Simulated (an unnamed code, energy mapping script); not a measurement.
# VCl2O monolayer: J from the energies of magnetic orders, part 2 of 3

Wanted: the magnetic order of VCl2O monolayer, its couplings and an estimate of its ordering temperature, by LDA+U (0.64 eV).

LDA with U = 0.64 eV on V d, ortho-atomic projectors; plane waves, U on orthogonalised atomic orbitals unless named otherwise, collinear spin, no spin–orbit coupling.

So far. Step 4 (Order 1: parallel, cell A of 8 atoms): The run ends ferromagnetic.

**5. Order 2: compensated +−, cell A of 8 atoms**

This order reverses 2 of the 2 neighbours at 3.52 Å, 2 of the 2 neighbours at 3.64 Å and 0 of the 4 neighbours at 5.06 Å, counted for an average magnetic atom.

Contents of input.yaml:

```yaml
crystal:
  lattice:
    - [3.64216, 3.517888, 0.0]
    - [0.0, 7.035776, 0.0]
    - [0.0, 0.0, 18.329395]
  atoms:
    - { symbol: V, position: [0.5, 0.75, 0.5], spin: 2.0 }
    - { symbol: V, position: [0.5, 0.25, 0.5], spin: -2.0 }
    - { symbol: Cl, position: [0.5, 0.0, 0.409179] }
    - { symbol: Cl, position: [0.5, 0.5, 0.409179] }
    - { symbol: Cl, position: [0.5, 0.0, 0.590821] }
    - { symbol: Cl, position: [0.5, 0.5, 0.590821] }
    - { symbol: O, position: [0.0, 0.0, 0.5] }
    - { symbol: O, position: [0.0, 0.5, 0.5] }
magnetization:
  spin_polarized: true
kpoints:
  mp_grid: { grid: [8, 8, 1] }
hamiltonian:
  xc: lda
  hubbard:
    sites:
      - { species: V, l: d, u_eff: 0.64 }
      - { site: 0, l: d, u_eff: 0.64, starting_ns: [{ spin: up, occupation_matrix: v1_major }, { spin: down, occupation_matrix: v1_minor }] }
      - { site: 1, l: d, u_eff: 0.64, starting_ns: [{ spin: up, occupation_matrix: v1_minor }, { spin: down, occupation_matrix: v1_major }] }
    projectors: ortho-atomic
    occupation_matrices:
      v1_major:
        matrix:
          - [0.795, 0.0, 0.0, 0.239, 0.0]
          - [0.0, 0.332, 0.0, 0.0, 0.0]
          - [0.0, 0.0, 0.328, 0.0, 0.0]
          - [0.239, 0.0, 0.0, 0.501, 0.0]
          - [0.0, 0.0, 0.0, 0.0, 0.328]
      v1_minor:
        matrix:
          - [0.135, 0.0, 0.0, -0.1, 0.0]
          - [0.0, 0.219, 0.0, 0.0, 0.0]
          - [0.0, 0.0, 0.278, 0.0, 0.0]
          - [-0.1, 0.0, 0.0, 0.266, 0.0]
          - [0.0, 0.0, 0.0, 0.0, 0.224]
scf:
  occupations: { method: fermi_dirac, width: 0.05 }
output:
  eigenvalues: true
  write_density: true
  write_potential: true
  elf: true
  volumetric_format: npy
```

Launch:

```
$ dft run input.yaml --threads 4 --pin off --max-ram 8192MiB --backend cpu --events-out ev --progress --plain --runs-dir out
```

Numbers of over 12 decimals in the logs are rounded to 6 here.

Log:

```text
[...]
Crystal: 8 atoms, lattice volume = 469.698 Å³
Basis set: ecut = 420 eV, 9179 PW (Γ)
Bands: 43, of which v1, the nominal top of the filled ones, is band 33 counted from 1 (32 counted from 0)
Symmetry: 8 space group operations
[...]
k-points: 21 of 64
[...]
Starting moments: Σ|m| = 4 μB on 2 of 8 sites
Starting magnetic order: antiferromagnet; a translation exchanges its spin sublattices: spin-degenerate at every k-point
[...]
SCF iter   1: F=—  HF=-11018.229839 eV  |F-HF|=—  |Δ(HF+E_count)|=         —  Δρ=4.20e-2 (↑4.20e-2 ↓4.20e-2)  dr2=2.46e1  dr2_m=2.22e0  M=0.000 μB ∫|m|=2.300 μB  β_m=0.30  ethr=3.10e-3  ⟨swp⟩=8.0  Hψ=3934  notcnv=0  defer=1
[...]
SCF iter  14: F=-11013.541485 eV  HF=-11013.541485 eV  |F-HF|=5.09e-11  |Δ(HF+E_count)|=   2.39e-9  Δρ=3.25e-7 (↑3.25e-7 ↓3.25e-7)  dr2=3.80e-10  dr2_m=3.36e-10  M=0.000 μB ∫|m|=2.299 μB  ethr=8.57e-11  ⟨swp⟩=1.7  Hψ=2423  notcnv=0
SCF 1 converged in 14 iterations: F = -11013.541485 eV  dr2 = 3.80e-10
[...]
SCF converged after 14 iterations
Magnetization: 0.0000 μB (33.0000 up, 33.0000 down)
Absolute magnetization: 2.2933 μB (∫|ρ↑−ρ↓|, with the PAW one-centre terms)
[...]
Per-site moments (μB) at R_I (Å): [(0.743956, 0.7511955), (-0.743956, 0.7511955), (9.625004124495576e-18, 0.998990), (-3.582834885088913e-17, 0.998990), (-1.3860274739885484e-17, 0.998990), (-9.621979952176082e-18, 0.998990), (-2.1839187620517133e-17, 0.7511955), (2.183918762051719e-17, 0.7511955)]
Free energy (F): -11013.541485 eV
[...]
Internal energy: -11013.535294 eV  (E = F + TS)
E sigma→0 (E₀):  -11013.538390 eV
Entropy (-TS):   -0.006191 eV (-0.774 meV/atom)
Fermi energy:    -3.090672 eV
[...]
--- Specified on-site occupations, and those of the state reported ---
  electrons in the specified blocks: 6.8120 specified, 6.8086 found
[...]
--- Band table (eV; the first three rows and the last of 42) ---
  k-point 0 ↑: bands = [... 29 lower, -4.6321, -4.4594, -4.3127, -3.6217, -2.9311, -2.2930, -1.6847, -0.9644, ... 6 higher]
  k-point 1 ↑: bands = [... 29 lower, -4.6720, -4.6322, -4.4251, -3.5374, -2.7797, -2.2880, -1.6310, -1.0179, ... 6 higher]
  k-point 2 ↑: bands = [... 29 lower, -4.6545, -4.5839, -4.3907, -3.4049, -2.4623, -2.2260, -1.5276, -1.1393, ... 6 higher]
  k-point 20 ↓: bands = [... 29 lower, -4.7752, -4.6929, -4.3511, -3.5667, -3.0592, -2.3788, -1.6967, -0.9581, ... 6 higher]
Occupation matrices written to <dir>
```

The job ended after 16 s (4 threads of Arm Neoverse V2, shared host; peak memory 1.6 GiB; 62 s of CPU time).

Spin moment in the sphere by atom:

```
atom  spin moment in the sphere (μB)
  V1                           0.744
  V2                          -0.744
 Cl3                           0.000
 Cl4                           0.000
 Cl5                           0.000
 Cl6                           0.000
  O7                           0.000
  O8                           0.000
```

The run ends antiferromagnetic, 6.20 meV a magnetic atom below the parallel order of its cell (energies taken at zero occupation width, not the printed F).

Spin density in the cb plane at fractional x = 0.500, with atoms of V and Cl within 0.2 Å of it.

Values in units of 1e-1 e/Å³, 9 rows by 16 columns, each cell a mean:
```
 0.0  0.0  0.0  0.0  0.0  0.0  0.0  0.1  0.2 -0.1  0.0  0.0  0.0  0.0  0.0  0.0
 0.0  0.0  0.0  0.0  0.0  0.0  0.0  2.2  3.7  0.1  0.0  0.0  0.0  0.0  0.0  0.0
 0.0  0.0  0.0  0.0  0.0  0.0  0.1  3.7  5.5  0.2  0.0  0.0  0.0  0.0  0.0  0.0
 0.0  0.0  0.0  0.0  0.0  0.0  0.0  0.3  0.6 -0.1  0.0  0.0  0.0  0.0  0.0  0.0
 0.0  0.0  0.0  0.0  0.0  0.0  0.0  0.0  0.0  0.0  0.0  0.0  0.0  0.0  0.0  0.0
 0.0  0.0  0.0  0.0  0.0  0.0  0.0 -0.6 -1.2  0.0  0.0  0.0  0.0  0.0  0.0  0.0
 0.0  0.0  0.0  0.0  0.0  0.0 -0.1 -4.5 -6.5 -0.2  0.0  0.0  0.0  0.0  0.0  0.0
 0.0  0.0  0.0  0.0  0.0  0.0  0.0 -1.1 -2.1  0.0  0.0  0.0  0.0  0.0  0.0  0.0
 0.0  0.0  0.0  0.0  0.0  0.0  0.0  0.0 -0.1  0.0  0.0  0.0  0.0  0.0  0.0  0.0
```
Columns run along c (18.3 Å), rows up along b (7.0 Å). Atoms in or near the plane, at fractional coordinates: V at (0.50, 0.75), V at (0.50, 0.25), Cl at (0.41, 0.00), Cl at (0.41, 0.50), Cl at (0.59, 0.00), Cl at (0.59, 0.50).

ELF in the cb plane at fractional x = 0.500, with atoms of V and Cl within 0.2 Å of it. It is the smooth field of the valence electrons, not physical close to the nuclei.

Values, 9 rows by 16 columns, each cell a mean:
```
0.00 0.00 0.00 0.00 0.06 0.60 0.77 0.55 0.43 0.76 0.70 0.10 0.00 0.00 0.00 0.00
0.00 0.00 0.00 0.00 0.01 0.16 0.44 0.41 0.47 0.44 0.22 0.01 0.00 0.00 0.00 0.00
0.00 0.00 0.00 0.00 0.00 0.07 0.26 0.46 0.54 0.27 0.11 0.01 0.00 0.00 0.00 0.00
0.00 0.00 0.00 0.00 0.04 0.52 0.81 0.49 0.39 0.81 0.62 0.08 0.00 0.00 0.00 0.00
0.00 0.00 0.00 0.00 0.07 0.67 0.63 0.60 0.49 0.61 0.76 0.13 0.00 0.00 0.00 0.00
0.00 0.00 0.00 0.00 0.03 0.41 0.76 0.43 0.38 0.76 0.51 0.05 0.00 0.00 0.00 0.00
0.00 0.00 0.00 0.00 0.00 0.03 0.14 0.49 0.59 0.16 0.04 0.00 0.00 0.00 0.00 0.00
0.00 0.00 0.00 0.00 0.02 0.28 0.62 0.40 0.40 0.62 0.37 0.03 0.00 0.00 0.00 0.00
0.00 0.00 0.00 0.00 0.07 0.65 0.69 0.59 0.47 0.67 0.74 0.12 0.00 0.00 0.00 0.00
```
Columns run along c (18.3 Å), rows up along b (7.0 Å). Atoms in or near the plane, at fractional coordinates: V at (0.50, 0.75), V at (0.50, 0.25), Cl at (0.41, 0.00), Cl at (0.41, 0.50), Cl at (0.59, 0.00), Cl at (0.59, 0.50).

**6. Run 3 (parallel; cell B, 8 atoms)**

A new cell needs its own zero of energy.

This run holds the same structure in another cell (a 5.064 → 7.284 Å, b 7.036 → 3.518 Å, γ 46.0 → 90.0°).

Contents of input.yaml:

```yaml
crystal:
  lattice:
    - [7.28432, 0.0, 0.0]
    - [0.0, 3.517888, 0.0]
    - [0.0, 0.0, 18.329395]
  atoms:
    - { symbol: V, position: [0.25, 0.0, 0.5], spin: 2.0 }
    - { symbol: V, position: [0.75, 0.0, 0.5], spin: 2.0 }
    - { symbol: Cl, position: [0.25, 0.5, 0.409179] }
    - { symbol: Cl, position: [0.75, 0.5, 0.409179] }
    - { symbol: Cl, position: [0.25, 0.5, 0.590821] }
    - { symbol: Cl, position: [0.75, 0.5, 0.590821] }
    - { symbol: O, position: [0.0, 0.0, 0.5] }
    - { symbol: O, position: [0.5, 0.0, 0.5] }
magnetization:
  spin_polarized: true
kpoints:
  mp_grid: { grid: [4, 8, 1] }
hamiltonian:
  xc: lda
  hubbard:
    sites:
      - { species: V, l: d, u_eff: 0.64 }
      - { site: 0, l: d, u_eff: 0.64, starting_ns: [{ spin: up, occupation_matrix: v1_major }, { spin: down, occupation_matrix: v1_minor }] }
      - { site: 1, l: d, u_eff: 0.64, starting_ns: [{ spin: up, occupation_matrix: v1_major }, { spin: down, occupation_matrix: v1_minor }] }
    projectors: ortho-atomic
    occupation_matrices:
      v1_major:
        matrix:
          - [0.795, 0.0, 0.0, 0.239, 0.0]
          - [0.0, 0.332, 0.0, 0.0, 0.0]
          - [0.0, 0.0, 0.328, 0.0, 0.0]
          - [0.239, 0.0, 0.0, 0.501, 0.0]
          - [0.0, 0.0, 0.0, 0.0, 0.328]
      v1_minor:
        matrix:
          - [0.135, 0.0, 0.0, -0.1, 0.0]
          - [0.0, 0.219, 0.0, 0.0, 0.0]
          - [0.0, 0.0, 0.278, 0.0, 0.0]
          - [-0.1, 0.0, 0.0, 0.266, 0.0]
          - [0.0, 0.0, 0.0, 0.0, 0.224]
scf:
  occupations: { method: fermi_dirac, width: 0.05 }
output:
  eigenvalues: true
```

Log:

```text
[...]
Crystal: 8 atoms, lattice volume = 469.698 Å³
Basis set: ecut = 420 eV, 9139 PW (Γ)
Bands: 43, of which v1, the nominal top of the filled ones, is band 33 counted from 1 (32 counted from 0)
Symmetry: 16 space group operations
[...]
k-points: 15 of 32
[...]
Starting moments: Σ|m| = 4 μB on 2 of 8 sites
[...]
k-point 1 ↑: bands = [... 29 lower, -4.7567, -4.7269, -4.4357, -3.4892, -3.4825, -3.0954, -2.6183, -1.2164, ... 6 higher]
  k-point 2 ↑: bands = [... 29 lower, -4.8441, -4.7774, -4.5629, -3.2401, -3.2260, -2.8590, -2.8518, -1.3469, ... 6 higher]
  k-point 14 ↓: bands = [... 29 lower, -5.0215, -4.3054, -4.3054, -1.2607, -1.2607, -1.2585, -1.2585, -1.1939, ... 6 higher]
Occupation matrices written to <dir>
[key lines of the parts left out:]
SCF converged after 16 iterations
Magnetization: 2.0000 μB (34.0000 up, 32.0000 down)
Free energy (F): -11013.542413 eV
Fermi energy:    -3.131399 eV
```

The job ended after 17 s (4 threads; peak memory 1.1 GiB; 66 s of CPU time).

The run ends ferromagnetic. For each magnetic atom its energy differs from the parallel run of the first cell by -2.02 meV, an error that one common reference would have brought in.

**7. Compensated +− start in cell B (8 atoms)**

This order reverses 0 of the 2 neighbours at 3.52 Å, 2 of the 2 neighbours at 3.64 Å and 4 of the 4 neighbours at 5.06 Å, counted for an average magnetic atom.

input.yaml, as its differences from that of step 6:

```diff
@@ -7,3 +7,3 @@
     - { symbol: V, position: [0.25, 0.0, 0.5], spin: 2.0 }
-    - { symbol: V, position: [0.75, 0.0, 0.5], spin: 2.0 }
+    - { symbol: V, position: [0.75, 0.0, 0.5], spin: -2.0 }
     - { symbol: Cl, position: [0.25, 0.5, 0.409179] }
@@ -24,3 +24,3 @@
       - { site: 0, l: d, u_eff: 0.64, starting_ns: [{ spin: up, occupation_matrix: v1_major }, { spin: down, occupation_matrix: v1_minor }] }
-      - { site: 1, l: d, u_eff: 0.64, starting_ns: [{ spin: up, occupation_matrix: v1_major }, { spin: down, occupation_matrix: v1_minor }] }
+      - { site: 1, l: d, u_eff: 0.64, starting_ns: [{ spin: up, occupation_matrix: v1_minor }, { spin: down, occupation_matrix: v1_major }] }
     projectors: ortho-atomic
```

Log:

```text
[...]
Crystal: 8 atoms, lattice volume = 469.698 Å³
Basis set: ecut = 420 eV, 9139 PW (Γ)
Bands: 43, of which v1, the nominal top of the filled ones, is band 33 counted from 1 (32 counted from 0)
Symmetry: 8 space group operations
[...]
k-points: 15 of 32
[...]
Starting moments: Σ|m| = 4 μB on 2 of 8 sites
[...]
k-point 1 ↑: bands = [... 29 lower, -4.7701, -4.7697, -4.4347, -3.5079, -2.7890, -2.3622, -1.7354, -1.1721, ... 6 higher]
  k-point 2 ↑: bands = [... 29 lower, -4.7839, -4.7341, -4.6221, -3.2550, -2.5920, -2.5879, -1.3591, -1.2887, ... 6 higher]
  k-point 14 ↓: bands = [... 29 lower, -5.0092, -4.2856, -4.2744, -3.3038, -1.8926, -1.8782, -1.3214, -1.3195, ... 6 higher]
Occupation matrices written to <dir>
[key lines of the parts left out:]
SCF converged after 16 iterations
Magnetization: 0.0000 μB (33.0000 up, 33.0000 down)
Free energy (F): -11013.514985 eV
Fermi energy:    -3.071224 eV
```

It took 10 s on 4 threads; peak memory 1.1 GiB.

The run ends antiferromagnetic, 9.99 meV a magnetic atom above the parallel order of its cell (energies taken at zero occupation width, not the printed F).

**8. Parallel start in cell C (8 atoms)**

A new cell needs its own zero of energy.

This run holds the same structure in another cell (a 7.284 → 3.642 Å, b 3.518 → 7.036 Å).

Contents of input.yaml:

```yaml
crystal:
  lattice:
    - [3.64216, 0.0, 0.0]
    - [0.0, 7.035776, 0.0]
    - [0.0, 0.0, 18.329395]
  atoms:
    - { symbol: V, position: [0.5, 0.0, 0.5], spin: 2.0 }
    - { symbol: V, position: [0.5, 0.5, 0.5], spin: 2.0 }
    - { symbol: Cl, position: [0.5, 0.25, 0.409179] }
    - { symbol: Cl, position: [0.5, 0.75, 0.409179] }
    - { symbol: Cl, position: [0.5, 0.25, 0.590821] }
    - { symbol: Cl, position: [0.5, 0.75, 0.590821] }
    - { symbol: O, position: [0.0, 0.0, 0.5] }
    - { symbol: O, position: [0.0, 0.5, 0.5] }
magnetization:
  spin_polarized: true
kpoints:
  mp_grid: { grid: [8, 4, 1] }
hamiltonian:
  xc: lda
  hubbard:
    sites:
      - { species: V, l: d, u_eff: 0.64 }
      - { site: 0, l: d, u_eff: 0.64, starting_ns: [{ spin: up, occupation_matrix: v1_major }, { spin: down, occupation_matrix: v1_minor }] }
      - { site: 1, l: d, u_eff: 0.64, starting_ns: [{ spin: up, occupation_matrix: v1_major }, { spin: down, occupation_matrix: v1_minor }] }
    projectors: ortho-atomic
    occupation_matrices:
      v1_major:
        matrix:
          - [0.795, 0.0, 0.0, 0.239, 0.0]
          - [0.0, 0.332, 0.0, 0.0, 0.0]
          - [0.0, 0.0, 0.328, 0.0, 0.0]
          - [0.239, 0.0, 0.0, 0.501, 0.0]
          - [0.0, 0.0, 0.0, 0.0, 0.328]
      v1_minor:
        matrix:
          - [0.135, 0.0, 0.0, -0.1, 0.0]
          - [0.0, 0.219, 0.0, 0.0, 0.0]
          - [0.0, 0.0, 0.278, 0.0, 0.0]
          - [-0.1, 0.0, 0.0, 0.266, 0.0]
          - [0.0, 0.0, 0.0, 0.0, 0.224]
scf:
  occupations: { method: fermi_dirac, width: 0.05 }
output:
  eigenvalues: true
```

Log:

```text
[...]
Crystal: 8 atoms, lattice volume = 469.698 Å³
Basis set: ecut = 420 eV, 9131 PW (Γ)
Bands: 43, of which v1, the nominal top of the filled ones, is band 33 counted from 1 (32 counted from 0)
Symmetry: 16 space group operations
[...]
k-points: 15 of 32
[...]
Starting moments: Σ|m| = 4 μB on 2 of 8 sites
[...]
k-point 1 ↑: bands = [... 29 lower, -4.6184, -4.5255, -4.4357, -3.4892, -3.2286, -3.1878, -3.0954, -2.6515, ... 6 higher]
  k-point 2 ↑: bands = [... 29 lower, -4.7774, -4.5629, -4.5629, -3.2260, -3.2260, -2.8590, -2.8590, -2.8518, ... 6 higher]
  k-point 14 ↓: bands = [... 29 lower, -5.1617, -5.0398, -5.0398, -1.3489, -1.3489, -0.6636, -0.6636, -0.2929, ... 6 higher]
Occupation matrices written to <dir>
[key lines of the parts left out:]
SCF converged after 16 iterations
Magnetization: 2.0000 μB (34.0000 up, 32.0000 down)
Free energy (F): -11013.542413 eV
Fermi energy:    -3.131399 eV
```

Elapsed: 17 s, on 4 threads; peak memory 1.2 GiB; 68 s of CPU time.

The run ends ferromagnetic. For each magnetic atom its energy differs from the parallel run of the first cell by -2.02 meV, an error that one common reference would have brought in.

**9. Run 6 (compensated +−; cell C, 8 atoms)**

This order reverses 2 of the 2 neighbours at 3.52 Å, 0 of the 2 neighbours at 3.64 Å and 4 of the 4 neighbours at 5.06 Å, counted for an average magnetic atom.

input.yaml, as its differences from that of step 8:

```diff
@@ -7,3 +7,3 @@
     - { symbol: V, position: [0.5, 0.0, 0.5], spin: 2.0 }
-    - { symbol: V, position: [0.5, 0.5, 0.5], spin: 2.0 }
+    - { symbol: V, position: [0.5, 0.5, 0.5], spin: -2.0 }
     - { symbol: Cl, position: [0.5, 0.25, 0.409179] }
@@ -24,3 +24,3 @@
       - { site: 0, l: d, u_eff: 0.64, starting_ns: [{ spin: up, occupation_matrix: v1_major }, { spin: down, occupation_matrix: v1_minor }] }
-      - { site: 1, l: d, u_eff: 0.64, starting_ns: [{ spin: up, occupation_matrix: v1_major }, { spin: down, occupation_matrix: v1_minor }] }
+      - { site: 1, l: d, u_eff: 0.64, starting_ns: [{ spin: up, occupation_matrix: v1_minor }, { spin: down, occupation_matrix: v1_major }] }
     projectors: ortho-atomic
```

Log:

```text
[...]
Crystal: 8 atoms, lattice volume = 469.698 Å³
Basis set: ecut = 420 eV, 9131 PW (Γ)
Bands: 43, of which v1, the nominal top of the filled ones, is band 33 counted from 1 (32 counted from 0)
Symmetry: 8 space group operations
[...]
k-points: 15 of 32
[...]
Starting moments: Σ|m| = 4 μB on 2 of 8 sites
[...]
k-point 1 ↑: bands = [... 29 lower, -4.6831, -4.5075, -4.4442, -3.3921, -2.9903, -2.9432, -2.2410, -2.1772, ... 6 higher]
  k-point 2 ↑: bands = [... 29 lower, -4.6910, -4.6776, -4.5838, -3.2506, -2.8711, -2.8537, -2.2883, -2.2452, ... 6 higher]
  k-point 14 ↓: bands = [... 29 lower, -5.1750, -5.0521, -5.0479, -3.2580, -1.3896, -1.2445, -0.9106, -0.8719, ... 6 higher]
Occupation matrices written to <dir>
[key lines of the parts left out:]
SCF converged after 16 iterations
Magnetization: 0.0000 μB (33.0000 up, 33.0000 down)
Free energy (F): -11013.546558 eV
Fermi energy:    -3.133348 eV
```

Wall time 10 s (4 threads); peak memory 1.1 GiB.

The run ends antiferromagnetic, 4.83 meV a magnetic atom below the parallel order of its cell (energies taken at zero occupation width, not the printed F).

**10. Run 7 (parallel; cell D, 12 atoms)**

A new cell needs its own zero of energy.

Contents of input.yaml:

```yaml
crystal:
  lattice:
    - [10.92648, 0.0, 0.0]
    - [0.0, 3.517888, 0.0]
    - [0.0, 0.0, 18.329395]
  atoms:
    - { symbol: V, position: [0.166666667, 0.0, 0.5], spin: 2.0 }
    - { symbol: V, position: [0.5, 0.0, 0.5], spin: 2.0 }
    - { symbol: V, position: [0.833333333, 0.0, 0.5], spin: 2.0 }
    - { symbol: Cl, position: [0.166666667, 0.5, 0.409179] }
    - { symbol: Cl, position: [0.5, 0.5, 0.409179] }
    - { symbol: Cl, position: [0.833333333, 0.5, 0.409179] }
    - { symbol: Cl, position: [0.166666667, 0.5, 0.590821] }
    - { symbol: Cl, position: [0.5, 0.5, 0.590821] }
    - { symbol: Cl, position: [0.833333333, 0.5, 0.590821] }
    - { symbol: O, position: [0.0, 0.0, 0.5] }
    - { symbol: O, position: [0.333333333, 0.0, 0.5] }
    - { symbol: O, position: [0.666666667, 0.0, 0.5] }
magnetization:
  spin_polarized: true
kpoints:
  mp_grid: { grid: [3, 8, 1] }
hamiltonian:
  xc: lda
  hubbard:
    sites:
      - { species: V, l: d, u_eff: 0.64 }
      - { site: 0, l: d, u_eff: 0.64, starting_ns: [{ spin: up, occupation_matrix: v1_major }, { spin: down, occupation_matrix: v1_minor }] }
      - { site: 1, l: d, u_eff: 0.64, starting_ns: [{ spin: up, occupation_matrix: v1_major }, { spin: down, occupation_matrix: v1_minor }] }
      - { site: 2, l: d, u_eff: 0.64, starting_ns: [{ spin: up, occupation_matrix: v1_major }, { spin: down, occupation_matrix: v1_minor }] }
    projectors: ortho-atomic
    occupation_matrices:
      v1_major:
        matrix:
          - [0.795, 0.0, 0.0, 0.239, 0.0]
          - [0.0, 0.332, 0.0, 0.0, 0.0]
          - [0.0, 0.0, 0.328, 0.0, 0.0]
          - [0.239, 0.0, 0.0, 0.501, 0.0]
          - [0.0, 0.0, 0.0, 0.0, 0.328]
      v1_minor:
        matrix:
          - [0.135, 0.0, 0.0, -0.1, 0.0]
          - [0.0, 0.219, 0.0, 0.0, 0.0]
          - [0.0, 0.0, 0.278, 0.0, 0.0]
          - [-0.1, 0.0, 0.0, 0.266, 0.0]
          - [0.0, 0.0, 0.0, 0.0, 0.224]
scf:
  occupations: { method: fermi_dirac, width: 0.05 }
output:
  eigenvalues: true
```

Log:

```text
[...]
Crystal: 12 atoms, lattice volume = 704.548 Å³
Basis set: ecut = 420 eV, 13703 PW (Γ)
Bands: 65, of which v1, the nominal top of the filled ones, is band 50 counted from 1 (49 counted from 0)
Symmetry: 24 space group operations
[...]
k-points: 10 of 24
[...]
Starting moments: Σ|m| = 6 μB on 3 of 12 sites
[...]
k-point 1 ↑: bands = [... 46 lower, -4.5187, -4.4367, -3.4980, -3.4980, -3.4915, -3.0951, -2.6178, -1.3839, ... 11 higher]
  k-point 2 ↑: bands = [... 46 lower, -4.7466, -4.5647, -3.2507, -3.2507, -3.2283, -2.8583, -2.8516, -1.3691, ... 11 higher]
  k-point 9 ↓: bands = [... 46 lower, -4.4452, -4.2846, -2.1995, -1.8578, -1.4571, -1.4134, -1.2501, -1.1976, ... 11 higher]
Occupation matrices written to <dir>
[key lines of the parts left out:]
SCF converged after 16 iterations
Magnetization: 3.0000 μB (51.0000 up, 48.0000 down)
Free energy (F): -16520.311143 eV
Fermi energy:    -3.128235 eV
```

It took 27 s on 4 threads; peak memory 1.8 GiB; 1.7 min of CPU time.

The run ends ferromagnetic. For each magnetic atom its energy differs from the parallel run of the first cell by -1.61 meV, an error that one common reference would have brought in.

(Part 2 of 3 ends here.)

[Logs and program files are shortened in this print: banners, set-up blocks, solver, clock and traceback lines can be left out without a mark of their own.]

[Logs are printed without paths, hosts, clocks, repeated set-up lines and the standing remarks that a program may print on its own settings, such as how far it seeks lower states.]

[Hosts, paths, dates, database ids (printed as entryN), source tags and the programs' standing remarks are cut or masked in the printed files.]

[Where a cell is said to come from a database of computed structures, the database is the Materials Project.]
